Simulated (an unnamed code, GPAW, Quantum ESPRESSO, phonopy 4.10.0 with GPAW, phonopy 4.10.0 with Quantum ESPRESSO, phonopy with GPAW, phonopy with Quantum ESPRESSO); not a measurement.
**LiCa (Pm-3m): converging finite-displacement phonons**

Aim: how the phonons of LiCa (Pm-3m) from displaced cells move with one setting.

Program: Quantum ESPRESSO 7.5. Level of theory: DFT PBE, plane waves, GBRV ultrasoft pseudopotentials (first level). Results are calculated unless marked as measured.

Most raw output is cut from this account.

The structure was built from a prototype and need not be the compound's stable phase.

### 1. The starting structure

Symmetry: Pm-3m, No. 221, cubic system. Conventional cell: a = 3.912 Å, b = 3.912 Å, c = 3.912 Å, α = 90.00°, β = 90.00°, γ = 90.00°. Nearest to Ca lie 8 Li at 3.39 Å. Nearest to Li lie 8 Ca at 3.39 Å. Farther neighbours are not listed.

Structure file:

```cif
data_structure
_symmetry_space_group_name_H-M 'P 1'
_symmetry_Int_Tables_number 1
_cell_length_a 3.9116
_cell_length_b 3.9116
_cell_length_c 3.9116
_cell_angle_alpha 90.000
_cell_angle_beta 90.000
_cell_angle_gamma 90.000
_cell_volume 59.85
loop_
_atom_site_label
_atom_site_type_symbol
_atom_site_fract_x
_atom_site_fract_y
_atom_site_fract_z
_atom_site_occupancy
Ca1 Ca 0.00000 0.00000 0.00000 1
Li2 Li 0.50000 0.50000 0.50000 1
```

### 2. A probe with smearing

A cheap run with smearing and empty bands tells whether the crystal has a gap, which sets the smearing width and the k meshes later on.

This step: DFT PBE, scalar-relativistic, plane waves, PAW; PAW set soft_1 (unnamed code).

The input, input.yaml:

```yaml
crystal:
  lattice:
    - [3.91160253, 0.0, 0.0]
    - [0.0, 3.91160253, 0.0]
    - [0.0, 0.0, 3.91160253]
  atoms:
    - { symbol: Ca, position: [0.0, 0.0, 0.0] }
    - { symbol: Li, position: [0.5, 0.5, 0.5] }
kpoints:
  mp_grid: { grid: [6, 6, 6] }
hamiltonian:
  xc: pbe
  pseudopotentials: { kind: paw, paw: { folder: soft_1 } }
scf:
  occupations: { method: gaussian, width: 0.1 }
output:
  forces: true
  stress: true
  eigenvalues: true
```

The run is started by

```sh
> dft run input.yaml --threads 4 --pin off --max-ram 9216MiB --backend cpu --events-out ev --progress --plain --runs-dir out
```

Run time: 0.59 s. Hardware: 4 threads of Intel Xeon at 2.70GHz, shared host; peak memory 0.31 GiB; 1.4 s of CPU time.

Numbers from this step:

```yaml
pressure: 0.7420 GPa
volume_per_atom: 29.93 Å³
gap_on_the_k_mesh: 0 eV
```

No gap opens on this mesh, so smearing is kept; the start stands at 0.74 GPa.

### 3. The level's own cell, Quantum ESPRESSO PBE

A level has its own equilibrium cell, which is sought here; levels that aren't relaxed below take the first one's cell. Plane waves with GBRV ultrasoft potentials: the basis doesn't move with the atoms and converges with the cutoff.

This step: DFT PBE, plane waves, GBRV ultrasoft pseudopotentials (Quantum ESPRESSO 7.5).

The input, relax.py:

```python
import os
import numpy as np
from ase.io import read, write
from ase.calculators.espresso import Espresso, EspressoProfile
from ase.constraints import FixSymmetry
from ase.optimize import BFGS
from ase.filters import FrechetCellFilter

def calculator(label):
    return Espresso(profile=EspressoProfile(command='mpirun -n 4 pw.x -nk 4', pseudo_dir=os.path.abspath('pseudo')), directory=label,
                    pseudopotentials={'Ca': 'Ca.upf', 'Li': 'Li.upf'}, kpts=(12, 12, 12),
                    input_data=dict(ecutwfc=61.0, ecutrho=366.0, occupations='smearing', smearing='fd', degauss=0.00735, conv_thr=1e-10,
                                    mixing_beta=0.7, electron_maxstep=200, tprnfor=True, tstress=True, disk_io='none'))

atoms = read('POSCAR')
atoms.set_constraint(FixSymmetry(atoms, symprec=1e-3))
atoms.calc = calculator('relax')
opt = BFGS(FrechetCellFilter(atoms), trajectory='relax.traj')
if not opt.run(fmax=0.002, steps=80):
    raise RuntimeError('relaxation not converged')
print('cell', atoms.cell.cellpar().round(4), 'volume per atom', round(atoms.get_volume() / len(atoms), 4))
```

The input, POSCAR:

```
Ca Li
 1.0000000000000000
     3.9116025300000001    0.0000000000000000    0.0000000000000000
     0.0000000000000000    3.9116025300000001    0.0000000000000000
     0.0000000000000000    0.0000000000000000    3.9116025300000001
 Ca  Li 
   1   1
Direct
  0.0000000000000000  0.0000000000000000  0.0000000000000000
  0.4999999999999999  0.4999999999999999  0.4999999999999999
```

The run is started by

```sh
> python relax.py
```

The steps of the relaxation:

| step | energy less that of the first step (eV) | volume (Å³) |
| --- | --- | --- |
| 1 | 0.0000 | 59.85 |
| 2 | -0.0011 | 60.06 |
| 3 | -0.0076 | 62.65 |
| 4 | -0.0076 | 62.78 |

| conventional cell, symmetrised | before | after | change |
| --- | --- | --- | --- |
| a (Å) | 3.912 | 3.974 | +1.6 % |
| b (Å) | 3.912 | 3.974 | +1.6 % |
| c (Å) | 3.912 | 3.974 | +1.6 % |
| volume (Å³/atom) | 29.93 | 31.39 | +4.9 % |

The relaxed structure:

```
Ca Li
1.0
     3.97432    0.00000    0.00000
     0.00000    3.97432    0.00000
     0.00000    0.00000    3.97432
Ca Li
1 1
Direct
  0.00000 0.00000 0.00000
  0.50000 0.50000 0.50000
```

Numbers from this step:

* volume per atom: 31.39 Å³

The cutoff is raised for this step, since the stress converges more slowly than the forces and a low one would shrink the cell.

### 4. Displaced cells, Quantum ESPRESSO PBE (own cell)

At the zone centre all cells move alike, so single atoms of the unit cell are moved, by 0.02 Å along the few directions that symmetry leaves unlike. A plane-wave run of another program serves as the yardstick of the series.

The input, forces.py:

```python
import os
import numpy as np
from ase.io import read, write
from ase.calculators.espresso import Espresso, EspressoProfile
from glob import glob

def calculator(label):
    return Espresso(profile=EspressoProfile(command='mpirun -n 4 pw.x -nk 4', pseudo_dir=os.path.abspath('pseudo')), directory=label,
                    pseudopotentials={'Ca': 'Ca.upf', 'Li': 'Li.upf'}, kpts=(12, 12, 12),
                    input_data=dict(ecutwfc=45.0, ecutrho=270.0, occupations='smearing', smearing='fd', degauss=0.00735, conv_thr=1e-10,
                                    mixing_beta=0.7, electron_maxstep=200, tprnfor=True, tstress=False, disk_io='none'))

forces = []
for name in sorted(glob('POSCAR-*')):
    atoms = read(name, format='vasp')
    atoms.calc = calculator(name.replace('POSCAR', 'disp'))
    forces.append(atoms.get_forces())
    print(name, 'energy', round(atoms.get_potential_energy(), 6), 'eV  largest force', round(float(abs(forces[-1]).max()), 5), 'eV/A', flush=True)
np.save('forces.npy', np.array(forces))
```

The input, POSCAR:

```
Ca Li
 1.0000000000000000
     3.9743182000000008    0.0000000000000000    0.0000000000000000
     0.0000000000000000    3.9743182000000008    0.0000000000000000
     0.0000000000000000    0.0000000000000000    3.9743182000000008
 Ca  Li 
   1   1
Direct
  0.0000000000000000  0.0000000000000000  0.0000000000000000
  0.5000000000000000  0.5000000000000000  0.5000000000000000
```

The input, displace.py:

```python
import phonopy
from phonopy.interface.calculator import read_crystal_structure, write_supercells_with_displacements

cell, info = read_crystal_structure('POSCAR', interface_mode='vasp')
ph = phonopy.Phonopy(cell, supercell_matrix=[1, 1, 1], primitive_matrix='P')
ph.generate_displacements(distance=0.02)
write_supercells_with_displacements('vasp', ph.supercell, ph.supercells_with_displacements)
ph.save('phonopy_disp.yaml')
print(len(ph.supercells_with_displacements), 'displaced supercells of', len(ph.supercell), 'atoms')
```

The run is started by

```sh
> python displace.py
> python forces.py
```

The largest force component is 0.029 eV/Å. The forces are taken at 45 Ry, well under the cutoff of the relaxation, so they carry a larger basis error.

### 5. Force constants by phonopy, Quantum ESPRESSO PBE (own cell)

Forces over shifts give the constants, symmetry fills in the rest, and the drift of the forces is removed so that the acoustic modes vanish at Γ.

The input, phonons.py:

```python
import numpy as np
import phonopy

ph = phonopy.load('phonopy_disp.yaml', produce_fc=False, is_nac=False)
f = np.load('forces.npy')
ph.forces = f - f.mean(axis=1, keepdims=True)
ph.produce_force_constants()
ph.symmetrize_force_constants()
ph.run_qpoints([[0, 0, 0]])
print('THz', np.round(ph.qpoints.frequencies[0], 3))
ph.set_irreps([0, 0, 0], degeneracy_tolerance=0.05)
ph.show_irreps()
```

The run is started by

```sh
> python phonons.py
```

Worked out from the results:

| Quantity | Value |
| --- | --- |
| highest optical zone-centre mode (no LO-TO term) | 257.1 cm⁻¹ |
| lowest optical zone-centre mode | 257.1 cm⁻¹ |

No LO-TO term; unit eigenvectors of the mass-weighted matrix. The modes at Γ (shares of kinetic energy by element, %):

| mode | frequency (cm⁻¹) | symmetry | Ca % | Li % |
| --- | --- | --- | --- | --- |
| 1 | 0.0 | T1u | 85 | 15 |
| 2 | 0.0 | T1u | 85 | 15 |
| 3 | 0.0 | T1u | 85 | 15 |
| 4 | 257.1 | T1u | 15 | 85 |
| 5 | 257.1 | T1u | 15 | 85 |
| 6 | 257.1 | T1u | 15 | 85 |

Displacements in mode 6 (257.1 cm⁻¹), the largest set to 1:
```
Ca1 -0.17  0.00  0.00
Li2  1.00  0.00  0.00
```

The lowest optical mode at Γ lies at 257 cm⁻¹.

### 6. Forces on displaced atoms, cutoff 800 eV

The cutoff sets the plane-wave basis or, with atomic orbitals, the real-space grid on which the energy ripples as atoms move; second derivatives magnify both errors, so it is scanned. Plane waves don't move with the atoms and converge with the cutoff; the PAW setups add fixed atomic parts.

This step: DFT PBE, scalar-relativistic, plane waves, GPAW PAW setups (GPAW 26.7.0).

The input, forces.py:

```python
import os
import numpy as np
from ase.io import read, write
from gpaw import GPAW, PW, FermiDirac
from glob import glob
from ase.parallel import parprint, world

def calculator(label):
    return GPAW(mode=PW(800), xc='PBE', kpts={'size': (10, 10, 10), 'gamma': True}, occupations=FermiDirac(0.1),
                convergence={'forces': 1e-4, 'density': 1e-7}, maxiter=200, txt=label + '.txt')

forces = []
for name in sorted(glob('POSCAR-*')):
    atoms = read(name, format='vasp')
    atoms.calc = calculator(name.replace('POSCAR', 'disp'))
    forces.append(atoms.get_forces())
    parprint(name, 'energy', round(atoms.get_potential_energy(), 6), 'eV  largest force', round(float(abs(forces[-1]).max()), 5), 'eV/A', flush=True)
if world.rank == 0:
    np.save('forces.npy', np.array(forces))
```

POSCAR is that of step 4.

displace.py is that of step 4.

The run is started by

```sh
> python displace.py
> mpirun -n 4 gpaw python forces.py
```

The largest force component is 0.029 eV/Å.

### 7. From forces to phonons, cutoff 800 eV

phonons.py is that of step 5.

The run is started by

```sh
> python phonons.py
```

The highest optical mode goes from 257.1 cm⁻¹ in the first run to 257.8 cm⁻¹ in the same cell.

### 8. Side by side: Quantum ESPRESSO PBE GBRV ultrasoft 45 (own cell) and GPAW PBE 800

Modes are matched by rank at each shared wavevector, so modes of unlike symmetry can be paired where their order differs.

Worked out from the results:

```yaml
root_mean_square_difference: 0.77 cm⁻¹
largest_difference: 0.77 cm⁻¹
```

Mode numbers are those of the first run; the acoustic modes at Γ are left out. Frequencies side by side, by row:

| q (reciprocal lattice) | mode | Quantum ESPRESSO PBE GBRV ultrasoft 45 (own cell) (cm⁻¹) | GPAW PBE 800 (cm⁻¹) |
| --- | --- | --- | --- |
| 0 0 0 | 4 | 257.1 | 257.8 |
| 0 0 0 | 5 | 257.1 | 257.8 |
| 0 0 0 | 6 | 257.1 | 257.8 |

The largest difference on the solved modes is 0.77 cm⁻¹, 0.30 % of the first level's highest frequency.

### 9. Displaced cells, cutoff 200 eV

forces.py, as its differences from that of step 6:

```diff
@@ -8,3 +8,3 @@
 def calculator(label):
-    return GPAW(mode=PW(800), xc='PBE', kpts={'size': (10, 10, 10), 'gamma': True}, occupations=FermiDirac(0.1),
+    return GPAW(mode=PW(200), xc='PBE', kpts={'size': (10, 10, 10), 'gamma': True}, occupations=FermiDirac(0.1),
                 convergence={'forces': 1e-4, 'density': 1e-7}, maxiter=200, txt=label + '.txt')
```

POSCAR is that of step 6.

displace.py is that of step 6.

The run is started by

```sh
> python displace.py
> mpirun -n 4 gpaw python forces.py
```

The largest force component is 0.030 eV/Å.

### 10. From forces to phonons, cutoff 200 eV

phonons.py is that of step 7.

The run is started by

```sh
> python phonons.py
```

The highest optical mode goes from 257 cm⁻¹ in the first run to 261 cm⁻¹ in the same cell.

### 11. Side by side: Quantum ESPRESSO PBE GBRV ultrasoft 45 (own cell) and GPAW PBE 200

Worked out from the results:

- root-mean-square difference: 3.72 cm⁻¹
- largest difference: 3.72 cm⁻¹

Optical modes, paired by symmetry label. Frequencies side by side, by row:

| q (reciprocal lattice) | mode | Quantum ESPRESSO PBE GBRV ultrasoft 45 (own cell) (cm⁻¹) | GPAW PBE 200 (cm⁻¹) |
| --- | --- | --- | --- |
| 0 0 0 | 4 | 257.1 | 260.8 |
| 0 0 0 | 5 | 257.1 | 260.8 |
| 0 0 0 | 6 | 257.1 | 260.8 |

The largest difference on the solved modes is 3.7 cm⁻¹, 1.4 % of the first level's highest frequency, on a mode that goes from 257 to 261 cm⁻¹.

### 12. Forces on displaced atoms, cutoff 300 eV

forces.py, as its differences from that of step 9:

```diff
@@ -8,3 +8,3 @@
 def calculator(label):
-    return GPAW(mode=PW(200), xc='PBE', kpts={'size': (10, 10, 10), 'gamma': True}, occupations=FermiDirac(0.1),
+    return GPAW(mode=PW(300), xc='PBE', kpts={'size': (10, 10, 10), 'gamma': True}, occupations=FermiDirac(0.1),
                 convergence={'forces': 1e-4, 'density': 1e-7}, maxiter=200, txt=label + '.txt')
```

POSCAR is that of step 9.

displace.py is that of step 9.

The run is started by

```sh
> python displace.py
> mpirun -n 4 gpaw python forces.py
```

The largest force component is 0.029 eV/Å.

### 13. From forces to phonons, cutoff 300 eV

phonons.py is that of step 10.

The run is started by

```sh
> python phonons.py
```

The highest optical mode goes from 257.1 cm⁻¹ in the first run to 257.9 cm⁻¹ in the same cell.

### 14. The two compared: Quantum ESPRESSO PBE GBRV ultrasoft 45 (own cell) and GPAW PBE 300

Modes are paired by rank here, not by symmetry.

Worked out from the results:

```
root-mean-square difference : 0.87 cm⁻¹
largest difference          : 0.87 cm⁻¹
```

Mode numbers are those of the first run; the acoustic modes at Γ are left out. Frequencies side by side, by row:

| q (reciprocal lattice) | mode | Quantum ESPRESSO PBE GBRV ultrasoft 45 (own cell) (cm⁻¹) | GPAW PBE 300 (cm⁻¹) |
| --- | --- | --- | --- |
| 0 0 0 | 4 | 257.1 | 257.9 |
| 0 0 0 | 5 | 257.1 | 257.9 |
| 0 0 0 | 6 | 257.1 | 257.9 |

The largest difference on the solved modes is 0.87 cm⁻¹, 0.34 % of the first level's highest frequency.

### 15. Forces on displaced atoms, cutoff 400 eV

forces.py, as its differences from that of step 12:

```diff
@@ -8,3 +8,3 @@
 def calculator(label):
-    return GPAW(mode=PW(300), xc='PBE', kpts={'size': (10, 10, 10), 'gamma': True}, occupations=FermiDirac(0.1),
+    return GPAW(mode=PW(400), xc='PBE', kpts={'size': (10, 10, 10), 'gamma': True}, occupations=FermiDirac(0.1),
                 convergence={'forces': 1e-4, 'density': 1e-7}, maxiter=200, txt=label + '.txt')
```

POSCAR is that of step 12.

displace.py is that of step 12.

The run is started by

```sh
> python displace.py
> mpirun -n 4 gpaw python forces.py
```

The largest force component is 0.029 eV/Å.

### 16. Force constants by phonopy, cutoff 400 eV

phonons.py is that of step 13.

The run is started by

```sh
> python phonons.py
```

The highest optical mode goes from 257.1 cm⁻¹ in the first run to 257.9 cm⁻¹ in the same cell.

### 17. Side by side: Quantum ESPRESSO PBE GBRV ultrasoft 45 (own cell) and GPAW PBE 400

Numbers from this step:

| Property | Result |
| --- | --- |
| root-mean-square difference | 0.84 cm⁻¹ |
| largest difference | 0.84 cm⁻¹ |

Mode numbers are those of the first run; the acoustic modes at Γ are left out. Frequencies side by side, by row:

| q (reciprocal lattice) | mode | Quantum ESPRESSO PBE GBRV ultrasoft 45 (own cell) (cm⁻¹) | GPAW PBE 400 (cm⁻¹) |
| --- | --- | --- | --- |
| 0 0 0 | 4 | 257.1 | 257.9 |
| 0 0 0 | 5 | 257.1 | 257.9 |
| 0 0 0 | 6 | 257.1 | 257.9 |

The largest difference on the solved modes is 0.84 cm⁻¹, 0.33 % of the first level's highest frequency.

### 18. Forces on displaced atoms, cutoff 550 eV

forces.py, as its differences from that of step 15:

```diff
@@ -8,3 +8,3 @@
 def calculator(label):
-    return GPAW(mode=PW(400), xc='PBE', kpts={'size': (10, 10, 10), 'gamma': True}, occupations=FermiDirac(0.1),
+    return GPAW(mode=PW(550), xc='PBE', kpts={'size': (10, 10, 10), 'gamma': True}, occupations=FermiDirac(0.1),
                 convergence={'forces': 1e-4, 'density': 1e-7}, maxiter=200, txt=label + '.txt')
```

POSCAR is that of step 15.

displace.py is that of step 15.

The run is started by

```sh
> python displace.py
> mpirun -n 4 gpaw python forces.py
```

The largest force component is 0.029 eV/Å.

### 19. Force constants by phonopy, cutoff 550 eV

phonons.py is that of step 16.

The run is started by

```sh
> python phonons.py
```

The highest optical mode goes from 257.1 cm⁻¹ in the first run to 257.8 cm⁻¹ in the same cell.

### 20. Side by side: Quantum ESPRESSO PBE GBRV ultrasoft 45 (own cell) and GPAW PBE 550

Worked out from the results:

```yaml
root_mean_square_difference: 0.75 cm⁻¹
largest_difference: 0.75 cm⁻¹
```

Mode numbers are those of the first run; the acoustic modes at Γ are left out. Frequencies side by side, by row:

| q (reciprocal lattice) | mode | Quantum ESPRESSO PBE GBRV ultrasoft 45 (own cell) (cm⁻¹) | GPAW PBE 550 (cm⁻¹) |
| --- | --- | --- | --- |
| 0 0 0 | 4 | 257.1 | 257.8 |
| 0 0 0 | 5 | 257.1 | 257.8 |
| 0 0 0 | 6 | 257.1 | 257.8 |

The largest difference on the solved modes is 0.75 cm⁻¹, 0.29 % of the first level's highest frequency.

### 21. All levels side by side

Results are set side by side.

Optical modes at the zone centre, no LO-TO term. Levels:

| level | volume (Å³/atom) | highest (cm⁻¹) | median (cm⁻¹) | lowest optical (cm⁻¹) | imaginary modes |
| --- | --- | --- | --- | --- | --- |
| Quantum ESPRESSO PBE GBRV ultrasoft 45 (own cell) | 31.39 | 257.1 | 257.1 | 257.1 | 0 |
| GPAW PBE 800 | 31.39 | 257.8 | 257.8 | 257.8 | 0 |
| GPAW PBE 200 | 31.39 | 260.8 | 260.8 | 260.8 | 0 |
| GPAW PBE 300 | 31.39 | 257.9 | 257.9 | 257.9 | 0 |
| GPAW PBE 400 | 31.39 | 257.9 | 257.9 | 257.9 | 0 |
| GPAW PBE 550 | 31.39 | 257.8 | 257.8 | 257.8 | 0 |

The highest mode spans 257.1 to 260.8 cm⁻¹ over the rows.

### 22. Outcome

```
space group after relaxation                                                       : Pm-3m
highest and lowest optical mode, Quantum ESPRESSO PBE GBRV ultrasoft 45 (own cell) : 257 and 257 cm⁻¹
highest and lowest optical mode, GPAW PBE 800                                      : 258 and 258 cm⁻¹
highest and lowest optical mode, GPAW PBE 200                                      : 261 and 261 cm⁻¹
highest and lowest optical mode, GPAW PBE 300                                      : 258 and 258 cm⁻¹
highest and lowest optical mode, GPAW PBE 400                                      : 258 and 258 cm⁻¹
highest and lowest optical mode, GPAW PBE 550                                      : 258 and 258 cm⁻¹
highest optical zone-centre mode (no LO-TO term) (first level)                     : 257.1 cm⁻¹
```

What this shows: Beside GPAW PBE 800, GPAW PBE 200, GPAW PBE 300, GPAW PBE 400 and GPAW PBE 550 hold all modes within the tolerance of 3 cm⁻¹, so every setting tried is enough at that level. Against the plane-wave reference GPAW PBE 800 misses by 0.30 % of its highest frequency (root mean square), an offset that the series doesn't resolve (program, basis, potentials). With Quantum ESPRESSO PBE the optical modes of LiCa at the zone centre lie at 257 cm⁻¹, so it is stable at Γ. No row of the table has an imaginary mode at the zone centre; other wavevectors were not solved. All members share one cell. These are harmonic frequencies at zero temperature: anharmonic shifts and linewidths and thermal expansion are left out. In a metal the frequencies hang on the k mesh and the smearing, most of all near Kohn anomalies. The runs are without spin polarisation, although the cell has an odd electron count or an open d or f shell, so a magnetic state was not tested. The structure is a hypothetical one, built on a prototype. The electrons are smeared by 0.1 eV in the forces, which acts like an electron temperature; in a metal or semimetal, modes can move by several per cent with it and with the k mesh.

[Host names and launcher messages were left out of these logs when they were recorded.]

[Logs are printed without paths, hosts, clocks, repeated set-up lines and the standing remarks that a program may print on its own settings, such as how far it seeks lower states.]

[Hosts, paths, dates, database ids (printed as entryN), source tags and the programs' standing remarks are cut or masked in the printed files.]
